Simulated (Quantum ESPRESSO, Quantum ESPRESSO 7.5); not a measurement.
**arsenene, 2 layers, AB stacking: a series in the field along the normal**

Aim: how the results for arsenene, 2 layers, AB stacking change with the field along the normal.

Method: plane-wave DFT, PBE, GBRV ultrasoft pseudopotentials (geometry by pw.x at PBE-D3(BJ), GBRV ultrasoft), in Quantum ESPRESSO 7.5.

## Step 1: The starting structure

The cell holds 4 atoms: 4 As. Its edges and angles: a = 3.610 Å, b = 3.610 Å, c = 23.000 Å, α = 90.0°, β = 90.0°, γ = 120.0°. It derives from As. Vacuum lies along c.

Set-up: Cell and atoms are relaxed without a field with a D3(BJ) correction and then held. Sawtooth field with dipole correction, 17 Å of vacuum in the starting cell, Fermi-Dirac smearing of 0.002 Ry; bands along a path at each field.

Members -0.05, 0.1, -0.1, 0.2, -0.2, 0.3 and -0.3 took the same steps and show in the table alone.

This sheet is a model structure: its symmetry is held, and its stability is not tested here.

## Step 2: Variable-cell relaxation of the reference

What the set-up leaves free in this member is relaxed.

The input, ref.relax.in:

```
&control
  prefix = 'ref.relax'
  outdir = './out'
  pseudo_dir = './pseudo'
  nstep = 80
  forc_conv_thr = 0.0004
  calculation = 'vc-relax'
  etot_conv_thr = 1e-06
/
&system
  ibrav = 0
  nat = 4
  ntyp = 1
  ecutwfc = 50
  ecutrho = 250
  vdw_corr = 'grimme-d3'
  dftd3_version = 4
  occupations = 'smearing'
  smearing = 'fd'
  degauss = 0.004
/
&electrons
  conv_thr = 1e-09
  mixing_beta = 0.4
  electron_maxstep = 120
  mixing_mode = 'plain'
/
&ions
/
&cell
  cell_dofree = '2Dxy'
  press_conv_thr = 0.3
/
ATOMIC_SPECIES
  As  74.9216  as_pbe_v1.uspp.F.UPF
CELL_PARAMETERS angstrom
  3.61000000000000 0.00000000000000 0.00000000000000
  -1.80500000000000 3.12635170766182 0.00000000000000
  0.00000000000000 0.00000000000000 23.00000000000000
ATOMIC_POSITIONS crystal
  As  0.666666666700 0.333333333300 0.369565217391
  As  0.333333333300 0.666666666700 0.430434782609
  As  0.000000000000 0.000000000000 0.569565217391
  As  0.666666666700 0.333333333300 0.630434782609
K_POINTS automatic
  12 12 1 0 0 0
```

Started as:

```sh
> OMP_NUM_THREADS=1 mpirun -n 4 pw.x -nk 4 -in ref.relax.in > ref.relax.out
```

Output:

```text
Program PWSCF v.7.5 starts
[citation notice left out]

     Parallel version (MPI & OpenMP), running on       4 processor cores
     Number of MPI processes:                 4
     Threads/MPI process:                     1

     MPI processes distributed on     1 nodes
[...]
Current dimensions of program PWSCF are:
     Max number of different atomic species (ntypx) = 10
     Max number of k-points (npk) =  40000
     Max angular momentum in pseudopotentials (lmaxx) =  4
     Message from routine setup:
     using ibrav=0 with symmetry is DISCOURAGED, use correct ibrav instead

     K-points division:     npool     =       4
     Subspace diagonalization in iterative solution of the eigenvalue problem:
     a serial algorithm will be used

     G-vector sticks info
     --------------------
     sticks:   dense  smooth     PW     G-vecs:    dense   smooth      PW
     Sum         805     649    199               116979    83847   13517

     Using Slab Decomposition

     bravais-lattice index     =            0
     lattice parameter (alat)  =       6.8219  a.u.
     unit-cell volume          =    1751.7393 (a.u.)^3
     number of atoms/cell      =            4
     number of atomic types    =            1
     number of electrons       =        20.00
     number of Kohn-Sham states=           14
     kinetic-energy cutoff     =      50.0000  Ry
     charge density cutoff     =     250.0000  Ry
     scf convergence threshold =      1.0E-09
     mixing beta               =       0.4000
     number of iterations used =            8  plain     mixing
     energy convergence thresh.=      1.0E-06
     force convergence thresh. =      4.0E-04
     press convergence thresh. =      3.0E-01
     Exchange-correlation= SLA  PW   PBE  PBE
                           (   1   4   3   4   0   0   0)
     nstep                     =           80

     celldm(1)=   6.821911  celldm(2)=   0.000000  celldm(3)=   0.000000
     celldm(4)=   0.000000  celldm(5)=   0.000000  celldm(6)=   0.000000

     crystal axes: (cart. coord. in units of alat)
               a(1) = (   1.000000   0.000000   0.000000 )
               a(2) = (  -0.500000   0.866025   0.000000 )
               a(3) = (   0.000000   0.000000   6.371191 )

     reciprocal axes: (cart. coord. in units 2 pi/alat)
               b(1) = (  1.000000  0.577350 -0.000000 )
               b(2) = (  0.000000  1.154701  0.000000 )
               b(3) = (  0.000000 -0.000000  0.156957 )

     PseudoPot. # 1 for As read from file:
     ./pseudo/as_pbe_v1.uspp.F.UPF
     Pseudo is Ultrasoft + core correction, Zval =  5.0
     Generated by new atomic code, or converted to UPF format
     Using radial grid of  875 points,  6 beta functions with:
                l(1) =   0
                l(2) =   0
                l(3) =   1
                l(4) =   1
                l(5) =   2
                l(6) =   2
     Q(r) pseudized with  8 coefficients,  rinner =    1.300   1.300   1.300
                                                       1.300   1.300

     atomic species   valence    mass     pseudopotential
     As                5.00    74.92160     As( 1.00)

     12 Sym. Ops., with inversion, found ( 6 have fractional translation)

   Cartesian axes

     site n.     atom                  positions (alat units)
         1        As     tau(   1) = (   0.5000000   0.2886751   2.3545706  )
         2        As     tau(   2) = (  -0.0000000   0.5773503   2.7423823  )
         3        As     tau(   3) = (   0.0000000   0.0000000   3.6288089  )
         4        As     tau(   4) = (   0.5000000   0.2886751   4.0166205  )

     --------------------------------------------
     DFT-D3 Dispersion Correction (3-body terms):
     --------------------------------------------
       Reference C6 values for interpolation:

         atom   Coordination number   C6
         As         0.000           525.90
         As         0.989           508.38
         As         1.979           482.50
         As         2.971           448.57

       Values used:

         atom   Coordination number  R0_AB[au]  C6      C8
         As         3.452            3.461    448.58  34551.11
         As         3.579            3.461    448.58  34550.41
         As         3.579            3.461    448.58  34550.41
         As         3.452            3.461    448.58  34551.11

         Molecular C6 ( Ry / a.u.^6 ) =      7177.28

     number of k points=    19  Fermi-Dirac smearing, width (Ry)=  0.0040
                       cart. coord. in units 2pi/alat
        k(    1) = (   0.0000000   0.0000000   0.0000000), wk =   0.0138889
        k(    2) = (   0.0000000   0.0962250   0.0000000), wk =   0.0833333
        k(    3) = (   0.0000000   0.1924501   0.0000000), wk =   0.0833333
        k(    4) = (   0.0000000   0.2886751   0.0000000), wk =   0.0833333
        k(    5) = (   0.0000000   0.3849002   0.0000000), wk =   0.0833333
        k(    6) = (   0.0000000   0.4811252   0.0000000), wk =   0.0833333
        k(    7) = (   0.0000000  -0.5773503   0.0000000), wk =   0.0416667
        k(    8) = (   0.0833333   0.1443376   0.0000000), wk =   0.0833333
        k(    9) = (   0.0833333   0.2405626   0.0000000), wk =   0.1666667
        k(   10) = (   0.0833333   0.3367877   0.0000000), wk =   0.1666667
[...]
k(   19) = (   0.3333333   0.5773503   0.0000000), wk =   0.0277778

     Dense  grid:   116979 G-vectors     FFT dimensions: (  36,  36, 225)

     Smooth grid:    83847 G-vectors     FFT dimensions: (  36,  36, 200)

     Estimated max dynamical RAM per process >     186.21 MB

     Estimated total dynamical RAM >     659.15 MB

     Initial potential from superposition of free atoms

     starting charge      19.9990, renormalised to      20.0000

     negative rho (up, down):  1.201E-04 0.000E+00
     Starting wfcs are   16 randomized atomic wfcs

     total cpu time spent up to now is        1.3 secs

     per-process dynamical memory:    89.4 Mb

     Self-consistent Calculation

     iteration #  1     ecut=    50.00 Ry     beta= 0.40
     Davidson diagonalization with overlap
     ethr =  1.00E-02,  avg # of iterations =  2.1

     Threshold (ethr) on eigenvalues was too large:
     Diagonalizing with lowered threshold

     Davidson diagonalization with overlap
     ethr =  1.96E-04,  avg # of iterations =  3.3

     negative rho (up, down):  2.038E-05 0.000E+00

     total cpu time spent up to now is        5.2 secs

     total energy              =    -161.16230173 Ry
     estimated scf accuracy    <       0.03893865 Ry

[...]
negative rho (up, down):  1.226E-04 0.000E+00

[...]
End of self-consistent calculation

[...]
the Fermi energy is    -0.5182 ev

!    total energy              =    -161.16277947 Ry
     estimated scf accuracy    <          1.1E-11 Ry
     smearing contrib. (-TS)   =      -0.00000290 Ry
     internal energy E=F+TS    =    -161.16277657 Ry

     The total energy is F=E-TS. E is the sum of the following terms:
     one-electron contribution =    -350.05041567 Ry
     hartree contribution      =     179.81559477 Ry
     xc contribution           =    -126.03796762 Ry
     ewald contribution        =     135.18768913 Ry
     DFT-D3 Dispersion         =      -0.07767717 Ry

     convergence has been achieved in   7 iterations

     negative rho (up, down):  1.226E-04 0.000E+00

     Forces acting on atoms (cartesian axes, Ry/au):

     atom    1 type  1   force =     0.00000000    0.00000000    0.00121641
     atom    2 type  1   force =     0.00000000    0.00000000    0.00166938
     atom    3 type  1   force =    -0.00000000   -0.00000000   -0.00166938
     atom    4 type  1   force =     0.00000000    0.00000000   -0.00121641

     Total force =     0.002921     Total SCF correction =     0.000005

     Computing stress (Cartesian axis) and pressure

     negative rho (up, down):  1.226E-04 0.000E+00
          total   stress  (Ry/bohr**3)                   (kbar)     P=       -1.92
  -0.00001223  -0.00000000   0.00000000           -1.80       -0.00        0.00
   0.00000000  -0.00001223   0.00000000            0.00       -1.80        0.00
  -0.00000000  -0.00000000  -0.00001467           -0.00       -0.00       -2.16

     Energy error            =      5.3E-05 Ry
     Gradient error          =      1.7E-03 Ry/Bohr
     Cell gradient error     =      1.8E+00 kbar

     number of scf cycles    =   3
     number of bfgs steps    =   2

     enthalpy           old  =    -161.1627264858 Ry
     enthalpy           new  =    -161.1627794714 Ry

     CASE: enthalpy          _new < enthalpy          _old

     new trust radius        =       0.0082982501 bohr
     new conv_thr            =            4.2E-11 Ry

     new unit-cell volume =   1744.15673 a.u.^3 (   258.45736 Ang^3 )
     density =      1.92543 g/cm^3

CELL_PARAMETERS (angstrom)
   3.602178420   0.000000000   0.000000000
  -1.801089210   3.119578021   0.000000000
   0.000000000   0.000000000  23.000000000

ATOMIC_POSITIONS (crystal)
As               0.6666666667        0.3333333333        0.3699317621
As               0.3333333333        0.6666666667        0.4304228767
As              -0.0000000000       -0.0000000000        0.5695771233
As               0.6666666667        0.3333333333        0.6300682379

[...]
NEW-OLD atomic charge density approx. for the potential
     New effective cutoffs (rho, wfc):  250.87   50.20

     negative rho (up, down):  1.252E-04 0.000E+00

     total cpu time spent up to now is       65.9 secs

     per-process dynamical memory:    96.1 Mb

[...]
!    total energy              =    -161.16282831 Ry
[...]
Total force =     0.004487     Total SCF correction =     0.000008
[...]
number of bfgs steps    =   3
[...]
new trust radius        =       0.0122716965 bohr
[...]
!    total energy              =    -161.16287864 Ry
[...]
Total force =     0.006125     Total SCF correction =     0.000007
[...]
number of bfgs steps    =   4
[...]
new trust radius        =       0.0126266155 bohr
[...]
!    total energy              =    -161.16292775 Ry
[...]
Total force =     0.005614     Total SCF correction =     0.000013
[...]
number of bfgs steps    =   5
[...]
new trust radius        =       0.0136886949 bohr
[...]
!    total energy              =    -161.16297103 Ry
[...]
Total force =     0.003052     Total SCF correction =     0.000023
[...]
number of bfgs steps    =   6
[...]
new trust radius        =       0.0088125519 bohr
[...]
!    total energy              =    -161.16299463 Ry
[...]
Total force =     0.002475     Total SCF correction =     0.000001
[...]
number of bfgs steps    =   7
[...]
new trust radius        =       0.0099440954 bohr
[...]
!    total energy              =    -161.16302243 Ry
[...]
Total force =     0.004349     Total SCF correction =     0.000010
[...]
number of bfgs steps    =   8
[...]
new trust radius        =       0.0109385049 bohr
[...]
!    total energy              =    -161.16588917 Ry
[...]
Total force =     0.005842     Total SCF correction =     0.000018
[...]
number of bfgs steps    =  30
[...]
new trust radius        =       0.0176436578 bohr
[...]
Self-consistent Calculation

     iteration #  1     ecut=    50.00 Ry     beta= 0.40
     Davidson diagonalization with overlap
     ethr =  1.00E-06,  avg # of iterations =  5.5

     Threshold (ethr) on eigenvalues was too large:
     Diagonalizing with lowered threshold

     Davidson diagonalization with overlap
     ethr =  4.60E-08,  avg # of iterations =  5.5

     negative rho (up, down):  1.144E-04 0.000E+00

     total cpu time spent up to now is      711.9 secs

     total energy              =    -161.16613242 Ry
     estimated scf accuracy    <       0.00000944 Ry

[...]
iteration #  8     ecut=    50.00 Ry     beta= 0.40
[...]
negative rho (up, down):  1.109E-04 0.000E+00

[...]
End of self-consistent calculation

          k = 0.0000 0.0000 0.0000 ( 10519 PWs)   bands (ev):

   -15.1617 -14.6176  -9.6288  -7.8112  -2.6179  -2.1542  -2.1542  -2.0188
    -2.0188  -0.9652  -0.4940   1.0279   1.0279   1.2855

          k =-0.0000 0.0934 0.0000 ( 10505 PWs)   bands (ev):

   -15.0756 -14.5345  -9.6032  -7.8793  -3.1428  -2.8226  -2.4058  -2.3804
    -2.1258  -0.6030   0.1153   0.7884   1.2187   1.5420

          k =-0.0000 0.1867 0.0000 ( 10481 PWs)   bands (ev):

   -14.8195 -14.2885  -9.5622  -8.1411  -4.3955  -3.6960  -2.8793  -2.4648
    -2.3559  -1.0668   0.2875   1.1349   1.5882   1.7919

          k =-0.0000 0.2801 0.0000 ( 10461 PWs)   bands (ev):

   -14.4014 -13.8917  -9.6354  -8.6871  -5.4161  -4.2140  -3.3513  -2.8668
    -2.5107  -1.6782  -0.0419   1.1538   1.8260   1.9569

          k =-0.0000 0.3735 0.0000 ( 10435 PWs)   bands (ev):

   -13.8411 -13.3766 -10.0337  -9.4304  -5.9220  -4.3308  -3.7267  -3.2069
    -3.1685  -1.8882  -0.3670   1.2112   1.4802   1.8739

          k =-0.0000 0.4668 0.0000 ( 10468 PWs)   bands (ev):

   -13.1968 -12.8498 -10.7080 -10.1535  -5.8958  -4.3754  -3.9637  -3.7131
    -3.4272  -2.1558  -0.3306   0.9876   1.1267   1.8427

[...]
the Fermi energy is    -0.5049 ev

!    total energy              =    -161.16613306 Ry
     estimated scf accuracy    <          5.5E-11 Ry
     smearing contrib. (-TS)   =      -0.00038717 Ry
     internal energy E=F+TS    =    -161.16574590 Ry

     The total energy is F=E-TS. E is the sum of the following terms:
     one-electron contribution =    -393.19568293 Ry
     hartree contribution      =     201.18304270 Ry
     xc contribution           =    -126.01586519 Ry
     ewald contribution        =     156.94631161 Ry
     DFT-D3 Dispersion         =      -0.08355209 Ry

     convergence has been achieved i
[key lines of the parts left out:]
convergence has been achieved in  14 iterations
```

Run time: 15 min. Hardware: 4 MPI ranks of Arm Neoverse V1, shared host; peak memory 0.87 GiB; 60 min of CPU time.

Relaxation path (22 of 39):

| step | energy less that of the first step (eV) | largest force (eV/Å) | volume (Å³) |
| --- | --- | --- | --- |
| 1 | 0.0000 | 0.1293 | 259.58 |
| 3 | -0.0018 | 0.0429 | 258.97 |
| 5 | -0.0031 | 0.1054 | 257.70 |
| 6 | -0.0038 | 0.0970 | 256.92 |
| 8 | -0.0047 | 0.0416 | 256.18 |
| 10 | -0.0056 | 0.1012 | 256.41 |
| 12 | -0.0075 | 0.1498 | 256.91 |
| 14 | -0.0122 | 0.2063 | 257.95 |
| 15 | -0.0164 | 0.2416 | 258.89 |
| 17 | -0.0271 | 0.1558 | 260.25 |
| 19 | -0.0287 | 0.0377 | 260.36 |
| 21 | -0.0291 | 0.0431 | 260.60 |
| 23 | -0.0299 | 0.0472 | 261.13 |
| 25 | -0.0314 | 0.0541 | 262.19 |
| 26 | -0.0326 | 0.0597 | 263.08 |
| 28 | -0.0362 | 0.0780 | 266.12 |
| 30 | -0.0418 | 0.1048 | 272.22 |
| 32 | -0.0474 | 0.1041 | 275.73 |
| 34 | -0.0611 | 0.1038 | 273.78 |
| 35 | -0.0682 | 0.0754 | 272.52 |
| 37 | -0.0728 | 0.0053 | 269.54 |
| 39 | -0.0733 | 0.0018 | 269.71 |

| cell as run | before | after | change |
| --- | --- | --- | --- |
| a (Å) | 3.610 | 3.680 | +1.9 % |
| b (Å) | 3.610 | 3.680 | +1.9 % |

The atoms that moved most (Å, along periodic axes as changes of fractional coordinates times the final cell, across vacuum about the mean position):

| atom | dx | dy | dz | length |
| --- | --- | --- | --- | --- |
| As1 | 0.000 | 0.000 | 0.540 | 0.540 |
| As4 | 0.000 | 0.000 | -0.540 | 0.540 |
| As2 | 0.000 | 0.000 | 0.489 | 0.489 |
| As3 | 0.000 | 0.000 | -0.489 | 0.489 |

The relaxed structure:

```cif
data_structure
_symmetry_space_group_name_H-M 'P 1'
_symmetry_Int_Tables_number 1
_cell_length_a 3.6798
_cell_length_b 3.6798
_cell_length_c 23.0000
_cell_angle_alpha 90.000
_cell_angle_beta 90.000
_cell_angle_gamma 120.000
_cell_volume 269.71
loop_
_atom_site_label
_atom_site_type_symbol
_atom_site_fract_x
_atom_site_fract_y
_atom_site_fract_z
_atom_site_occupancy
As1 As 0.66667 0.33333 0.39304 1
As2 As 0.33333 0.66667 0.45171 1
As3 As 0.00000 0.00000 0.54829 1
As4 As 0.66667 0.33333 0.60696 1
```

 The last row is no step: it is a fresh SCF in the final cell with a new plane-wave basis, -1 meV from the row before.

Numbers from this step:

* free energy: -2192.8029 eV
* energy at zero smearing: -2192.7996 eV
* Fermi energy: -0.336 eV

[end of part 1 of 4]

[Logs are printed without paths, hosts, clocks, repeated set-up lines and the standing remarks that a program may print on its own settings, such as how far it seeks lower states.]

[Hosts, paths, dates, database ids (printed as entryN), source tags and the programs' standing remarks are cut or masked in the printed files.]

[Maps of the electrostatic potential energy from the unnamed code leave out the sawtooth potential of an applied field or a dipole correction, so their vacuum need not be flat; planar profiles and work functions include it.]
